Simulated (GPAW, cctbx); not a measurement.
## What do these deviations say about the bonding?

RbCaH3, Pm-3m (no. 221), a = 4.5356 Å, b = 4.5356 Å, c = 4.5356 Å, α = 90.00°, β = 90.00°, γ = 90.00°.

| atom | mult. | x | y | z |
| --- | --- | --- | --- | --- |
| Rb1 | 1 | 0 | 0 | 0 |
| Ca1 | 1 | 1/2 | 1/2 | 1/2 |
| H1 | 3 | 0 | 1/2 | 1/2 |

The structure was built from the perovskite structure type, with a starting volume within about 10 % of a database entry's, and then relaxed; it need not be the stable form.

Absolute values of the static structure factors of the conventional cell from DFT (PBE, GPAW) against free spherical atoms, in electrons:

```
hkl  d (Å)  free atoms  crystal
010  4.536       15.71    15.34
011  3.207       46.40    46.20
111  2.619       16.63    17.34
020  2.268       43.34    44.08
021  2.028       13.93    13.71
121  1.852       38.50    38.41
022  1.604       36.79    37.02
122  1.512       12.87    12.83
030  1.512       12.87    12.71
031  1.434       33.95    33.92
```

**Question.** Which way does charge move, and which reflections show it best?

Project each element's phase sum on the total phase. |F| rises if density moves to atoms that scatter in phase and falls if it moves to atoms that scatter against it; the rule is for low angles, since changes of shape take over beyond. Where all elements are in phase the terms compete, and the compactness of the donor's and the acceptor's density matters too.

| hkl | Rb in phase | Ca in phase | H in phase | change (e) | (%) |
| --- | --- | --- | --- | --- | --- |
| 010 | +1.0 | -1.0 | -1.0 | -0.37 | -2.4 |
| 011 | +1.0 | +1.0 | -1.0 | -0.20 | -0.4 |
| 111 | +1.0 | -1.0 | +3.0 | +0.71 | +4.3 |
| 020 | +1.0 | +1.0 | +3.0 | +0.75 | +1.7 |
| 021 | +1.0 | -1.0 | -1.0 | -0.22 | -1.6 |
| 121 | +1.0 | +1.0 | -1.0 | -0.10 | -0.3 |
| 022 | +1.0 | +1.0 | +3.0 | +0.23 | +0.6 |
| 122 | +1.0 | -1.0 | -1.0 | -0.04 | -0.3 |

Low-angle reflections that set elements apart and change by more than 0.05 e: 010, 011, 111, 021 and 121. The signs fit a gain of density on H and a loss on Rb and Ca. The best witness is 111, +4.3 %, where H enters with +3.0. The real-space density agrees: Voronoi charges Rb +0.30, Ca +0.12, H -0.14 e. The shortest bond, Ca–H, has Δρ = +0.03 e/Å³ at its midpoint, low for a shared bond; with the charge transfer this is a polar contact.

Wall times of the underlying runs (RbCaH3):

| program | run | level | atoms | k-mesh | cutoff | hardware | wall time |
| --- | --- | --- | --- | --- | --- | --- | --- |
| GPAW | relaxation | PBE | 5 | 4×4×4 | 670 eV | 4 MPI ranks of Arm Neoverse V1, overloaded host | 50 s |
| GPAW | SCF and density | PBE | 5 | 5×5×5 | 550 eV | 4 MPI ranks of Arm Neoverse V1, overloaded host | 13 s |
| cctbx | structure factors | – | – | – | – | 1 thread of Arm Neoverse V1, shared host | 0.39 s |

Each time is that of one step. Some steps read the files of earlier runs, which need not all be listed here.

[Outputs are excerpts: Python notices, other lines and further rows are left out; steps that failed or that the build refused (PBEsol, TPSS) are not shown.]

[Logs are printed without paths, hosts, clocks, repeated set-up lines and the standing remarks that a program may print on its own settings, such as how far it seeks lower states.]
